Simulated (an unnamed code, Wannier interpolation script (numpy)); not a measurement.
# 2H PdTe2 monolayer: intrinsic spin Hall effect, part 2 of 3

Wanted: a Wannier model of 2H PdTe2 monolayer with spin–orbit coupling and its spin Hall conductivity.

unnamed code; PBE, plane waves, spinors with spin–orbit coupling; Wannier interpolation.

So far. Step 4 (Self-consistent run): The run, held to time reversal, converged; its Fermi energy lies at 1.55 eV on this program's zero. Step 5 (Topological invariants): The Z₂ index is 1: the filled bands are those of a quantum spin Hall system, with protected edge states across the direct gap. But these bands overlap the next ones in energy by 0.84 eV, so the system conducts: the index belongs to the lowest 50 bands, and no quantised response follows.

### 7. Interpolation on dense meshes

Level of this step: Wannier interpolation of PBE plane-wave DFT on spinors with spin-orbit coupling, PAW potentials; rigid bands, intrinsic parts (Wannier interpolation script (numpy)).

The spin Berry curvature peaks sharply where spin–orbit coupling splits states near the Fermi energy, so the sum is repeated on finer meshes, and a temperature smooths the occupation step.

A script picks the subspace from the projections, lowers the spread by a short descent, and takes spin and orbital operators from the orthonormalised projections. Pairs of states closer than 0.02 eV are damped in the spin and orbital sums (the key broadening serves the optics alone). Meshes are rounded to multiples of the Wannier mesh, and the results are averaged over the point group, which imposes its zeros and equalities. The tops of the windows are set anew from the energies on the Wannier mesh. The cell holds 16.6 Å along the normal, vacuum included. Logs give S/cm of that cell; tables and results give the sheet's conductance, and components with a current or field along the normal have no meaning.

Input file berry.in:

```
seed = w
model = projections
fermi_energy = 1.54559
temperature = 100
threads = 4
electrons = 22
meshes = 48 48 1  104 104 1  152 152 1
reduce_mesh = true
outer_window = -11.75 11.20
frozen_window = -11.75 4.46
subspace_iterations = 15
spread_steps = 150
start = atomic
broadening = 0.05
plane = -0.5 -0.5 -0.0  1 0 0  0 1 0
plane_points = 61
node_window = 0.2
node_mesh = 14
bands_file = bands.tsv
path = 0 0 0  0.5 0 -0  0.33333333 0.33333333 -0  0 0 0
check_window = 1.5
```

Launch:

```console
$ python berry.py berry.in
```

The program printed:

```text
Wannier interpolation of Berry-phase quantities

 bands 82, functions 28, k-points 16 (4 4 1), neighbours 8
 states in the outer window: 50 to 53; frozen: 26 to 26
 subspace: Omega_I = 37.9033 A^2 after 15 iterations; least singular value of the projections 3.46e-01; spread descent 99 steps; share on the trial orbitals 0.9870
 total spread 45.9040 A^2
   n      centre (A)                     spread (A^2)
   1    0.0000    0.0010    8.2950     3.6703
   2    0.0000    0.0010    8.2950     3.6703
   3    0.0000    0.0002    8.2950     0.8972
   4    0.0000    0.0002    8.2950     0.8972
   5    0.0000   -0.0072    8.2950     0.8900
   6    0.0000   -0.0072    8.2950     0.8900
[...]
sums are averaged over 24 operations of the point group (12 with time reversal)
 Fermi level of the model for 22 electrons at 100 K: 1.5949 eV (+49 meV from the typed one)

 bands on the path within 1.5 eV of the Fermi level: miss against the run's own, r.m.s. 24.7 meV, largest 90 meV (596 levels)
 model ready after 2 s

 anomalous Hall conductivity at the Fermi level (S/cm)
   mesh            T = 0: yz          zx          xy    |  T: yz          zx          xy       seconds   points summed
   48   48    1          0.0         0.0         0.0  |         0.0         0.0         0.0       1.0      2304
  104  104    1          0.0         0.0         0.0  |         0.0         0.0         0.0       0.6      1120
  152  152    1          0.0         0.0         0.0  |         0.0         0.0         0.0       1.0      2240
 mesh 48 48 1: spin Hall z:xy x:yz y:zx     268.4     -18.5      48.6; orbital     687.1    -119.6     -26.9; Nernst   0.000   0.000   0.000
 mesh 104 104 1: spin Hall z:xy x:yz y:zx     275.4     -20.8      52.4; orbital     689.9    -122.6     -34.3; Nernst   0.000   0.000   0.000
 mesh 152 152 1: spin Hall z:xy x:yz y:zx     275.6     -20.8      52.7; orbital     689.9    -122.5     -34.5; Nernst   0.000   0.000   0.000
 largest part removed by the averaging on the shifted mesh 48 48 1 (noise of model and mesh): ahc 2, shc 6, ohc 5

 at the Fermi level, T = 100 K: states below 22.000, density of states 2.319 /eV a cell
[...]
plasma energies xx yy zz (eV):    2.347    2.347    0.000
[...]
spin Hall conductivity ((hbar/e) S/cm); rows current, columns field
   x         0.0        0.0        0.0
             0.0        0.0      -20.8
             0.0      -52.7        0.0
   y         0.0        0.0       20.8
             0.0        0.0        0.0
            52.7        0.0        0.0
   z         0.0      275.6        0.0
          -275.6        0.0        0.0
             0.0        0.0        0.0
 orbital (atom-centred) Hall conductivity ((hbar/e) S/cm); rows current, columns field
   x         0.0        0.0        0.0
             0.0        0.0     -122.5
             0.0       34.5        0.0
   y         0.0        0.0      122.5
             0.0        0.0        0.0
           -34.5        0.0        0.0
   z         0.0      689.9        0.0
          -689.9        0.0        0.0
             0.0        0.0        0.0
[...]
curvature map on 61 x 61 points: largest |Omega| x y z (A^2)        0.0        0.0       48.4

 touching points of neighbouring bands within 0.2 eV: 1 found (0 s; the search isn't exhaustive)
    k (fractional)              lower band  E-EF (eV)  Chern number
   0.1547  -0.1485   0.0000       21       0.003 line or unresolved

 done after 7 s
```

Run time: 7.5 s. Hardware: 4 threads of Arm Neoverse V1, shared host; peak memory 0.13 GiB; 16 s of CPU time.

Counting electrons on the dense mesh moves the Fermi energy by +49 meV from the typed one; the mesh and smearing of the self-consistent run and the miss of the model all enter. All sums of the script use the moved value.

The model follows the run's bands within 1.5 eV of the Fermi energy to 25 meV r.m.s. and 90 meV at worst, inside the 50 and 400 meV that were set as limits.

Wannier model against the run's bands. The electronic bands at the labelled points (eV, zero at the Fermi level of the self-consistent run; # counts the bands kept):

```
          point    #15    #16    #17    #18    #19    #20   #21   #22
              Γ   0.51   0.51   0.53   0.53   0.86   0.86  1.23  1.23
0.47 of the way  -1.10  -1.10  -0.45  -0.45   0.19   0.19  0.97  0.98
              M  -2.26  -2.26  -1.65  -1.65   1.01   1.01  1.19  1.19
0.47 of the way  -2.49  -2.40  -1.72  -1.56   0.34   0.43  1.22  1.25
              K  -2.94  -2.87  -1.71  -1.45  -0.28  -0.14  1.28  1.33
0.47 of the way  -1.54  -1.43  -1.24  -1.19   0.11   0.24  0.87  0.89
              Γ   0.51   0.51   0.53   0.53   0.86   0.86  1.23  1.23
```

The same for DFT:

```
point    #15    #16    #17    #18    #19    #20   #21   #22
    Γ   0.51   0.51   0.53   0.53   0.86   0.86  1.23  1.23
    M  -2.26  -2.26  -1.65  -1.65   1.01   1.01  1.19  1.19
    K  -2.93  -2.76  -1.72  -1.46  -0.30  -0.16  1.32  1.37
    Γ   0.51   0.51   0.53   0.53   0.86   0.86  1.23  1.23
```

On the meshes from coarse to fine the spin Hall component z:xy at 100 K reads 1.149, 1.179 and 1.180 (hbar/e) e²/h. The last step changes it by under 1 %, so at the Fermi energy the sum has settled for this model.

T = 100 K, mesh [152, 152, 1]. Table of spin Hall conductivity, z:xy by shift of the Fermi energy, zero at the neutral filling:

```
shift of the Fermi energy (eV)  spin Hall conductivity, z:xy ((hbar/e) e²/h)
                         -1.50                                        -0.327
                         -1.35                                        -0.084
                         -1.20                                         0.379
                         -1.05                                         0.641
                         -0.95                                         0.703
                         -0.80                                         0.662
                         -0.65                                         0.571
                         -0.50                                         0.526
                         -0.35                                         0.545
                         -0.20                                         0.674
                         -0.05                                          1.06
                          0.00                                          1.18
                          0.05                                          1.21
                          0.20                                          1.17
                          0.35                                          1.14
                          0.50                                          1.15
                          0.65                                         0.943
                          0.80                                         0.819
                          0.95                                        -0.227
                          1.05                                         0.045
                          1.20                                        -0.028
                          1.35                                        -0.014
                          1.50                                        -0.014
```

Sign(Ω) log10(1 + |Ω|/Å²), Ω along z of the filled states over k along [1.0, 0.0, 0.0] and k along [0.0, 1.0, 0.0].

Ten even steps from '_' (-1.28) to '@' (1.28), each cell a mean:
```
==++******############****++++====----::::::----::::------==
====++++****######%%##****++++====----::::::====--::::::----
--====++++++**########****++++====----::::::========--::::--
::----====++++++******++++++++====----::::::==========--::::
::::----========--::::::--========----::::::============--::
--::::----==++++--::====--::==++++==--::..::--============--
::::::::--++****++--::--::__--**##**++--::::::::::::::::::::
::::::::--++########++==----==**%%++##**--::::::::::::::::::
----------++##**--@@++==++++++==####==****==----------------
----======++**##**@@==++++====++==++##**##**======----------
============++++****++++++++==++++====******++==============
++++++++++++++==------++++====++========----====++++++++++++
**********++++++--::--::==++==++++====++__--::--==++++++****
****************++----++::::++======++==__**--::==**********
##################**--::==..--++****++==::::::::==**########
####################**==--::--**@@##**##**==----==**########
**++++++++++++**##%%##**++====++##**++++##**====++****####**
##**++++++++++++######****++++++++**######**++++++++****####
####**++++++++++######****++++========------======++++****##
**####**++++++++######****++++====----::::::::--======++++**
****######**++++######****++++====----::..::::::----====++++
++******####****######****++++====----::::::::::::------==++
```
Columns: k along [1.0, 0.0, 0.0] from -0.5 to 0.5; rows upwards: k along [0.0, 1.0, 0.0] from -0.5 to 0.5.

### 8. Another try

This run tests a mistake that is easy to make.

Input file berry.in:

```
seed = w
model = projections
fermi_energy = 1.54559
temperature = 100
threads = 4
meshes = 48 48 1  104 104 1
reduce_mesh = true
outer_window = -11.75 11.20
subspace_iterations = 15
spread_steps = 150
start = atomic
broadening = 0.05
use_projections = 2
frozen_window = 1.45 1.65
bands_file = bands.tsv
path = 0 0 0  0.5 0 -0  0.33333333 0.33333333 -0  0 0 0
check_window = 1.5
```

Launch:

```console
$ python berry.py berry.in
```

The program printed:

```text
Wannier interpolation of Berry-phase quantities

 bands 82, functions 10, k-points 16 (4 4 1), neighbours 8
 states in the outer window: 50 to 53; frozen: 0 to 2
 subspace: Omega_I = 15.6903 A^2 after 15 iterations; least singular value of the projections 3.39e-01; spread descent 150 steps; share on the trial orbitals 0.8947
 total spread 16.3001 A^2
   n      centre (A)                     spread (A^2)
   1    0.0000    0.0000    8.2950     0.7434
   2    0.0000    0.0000    8.2950     0.7434
   3    0.0000   -0.0133    8.2950     2.9623
   4    0.0000   -0.0133    8.2950     2.9623
   5    0.0000    0.0131    8.2950     2.9663
   6    0.0000    0.0131    8.2950     2.9663
[...]
sums are averaged over 24 operations of the point group (12 with time reversal)

 bands on the path within 1.5 eV of the Fermi level: miss against the run's own, r.m.s. 2390.6 meV, largest 4226 meV (347 levels)
 model ready after 1 s

 anomalous Hall conductivity at the Fermi level (S/cm)
   mesh            T = 0: yz          zx          xy    |  T: yz          zx          xy       seconds   points summed
   48   48    1          0.0         0.0         0.0  |         0.0         0.0         0.0       0.2      2304
  104  104    1          0.0         0.0         0.0  |         0.0         0.0         0.0       0.1      1120
 mesh 48 48 1: spin Hall z:xy x:yz y:zx       0.4       0.1       0.0; orbital       3.0       0.3      -0.1; Nernst   0.000   0.000   0.000
 mesh 104 104 1: spin Hall z:xy x:yz y:zx       0.4       0.1       0.0; orbital       3.0       0.3      -0.1; Nernst   0.000   0.000   0.000
 largest part removed by the averaging on the shifted mesh 48 48 1 (noise of model and mesh): ahc 0, shc 0, ohc 0

 at the Fermi level, T = 100 K: states below 9.717, density of states 0.336 /eV a cell
[...]
plasma energies xx yy zz (eV):    2.688    2.688    0.000
[...]
spin Hall conductivity ((hbar/e) S/cm); rows current, columns field
   x         0.0        0.0        0.0
             0.0        0.0        0.1
             0.0        0.0        0.0
   y         0.0        0.0       -0.1
             0.0        0.0        0.0
             0.0        0.0        0.0
   z         0.0        0.4        0.0
            -0.4        0.0        0.0
             0.0        0.0        0.0
 orbital (atom-centred) Hall conductivity ((hbar/e) S/cm); rows current, columns field
   x         0.0        0.0        0.0
             0.0        0.0        0.3
             0.0        0.1        0.0
   y         0.0        0.0       -0.3
             0.0        0.0        0.0
            -0.1        0.0        0.0
   z         0.0        3.0        0.0
            -3.0        0.0        0.0
             0.0        0.0        0.0
[...]
done after 1 s
```

Elapsed: 1.7 s, on 4 threads; peak memory 0.12 GiB; 2.4 s of CPU time.

The run finished. A setting was moved off its sound value on purpose, so it serves as a test and not as the result.

The fault put into the input: d and f orbitals alone for bands with s and p character (use_projections = "2" and frozen_window = "1.45 1.65").

The two runs compared:

```
                                               quantity  this run  first run  difference
 miss along the path near the Fermi energy, r.m.s. (eV)    2.3906   0.024741        2.37
miss along the path near the Fermi energy, largest (eV)    4.2257   0.090368        4.14
                                      total spread (Å²)    16.300     45.904       -29.6
                 spin Hall conductivity ((hbar/e) e²/h)     0.002       1.18       -1.18
```

One result that differs is the miss along the path near the Fermi energy, r.m.s., 2.39 eV against 0.0247 eV.

States near the Fermi energy mix d with s and p character, which a model of d functions alone can't follow. The s and p orbitals have to be projected too.

(Part 2 of 3 ends here.)

[Logs and program files are shortened in this print: banners, set-up blocks, solver, clock and traceback lines can be left out without a mark of their own.]

[Logs are printed without paths, hosts, clocks, repeated set-up lines and the standing remarks that a program may print on its own settings, such as how far it seeks lower states.]

[Hosts, paths, dates, database ids (printed as entryN), source tags and the programs' standing remarks are cut or masked in the printed files.]

[Where a cell is said to come from a database of computed structures, the database is the Materials Project.]

[Lattice constants of own cells that a recipe calls measured were typed without a cited source.]
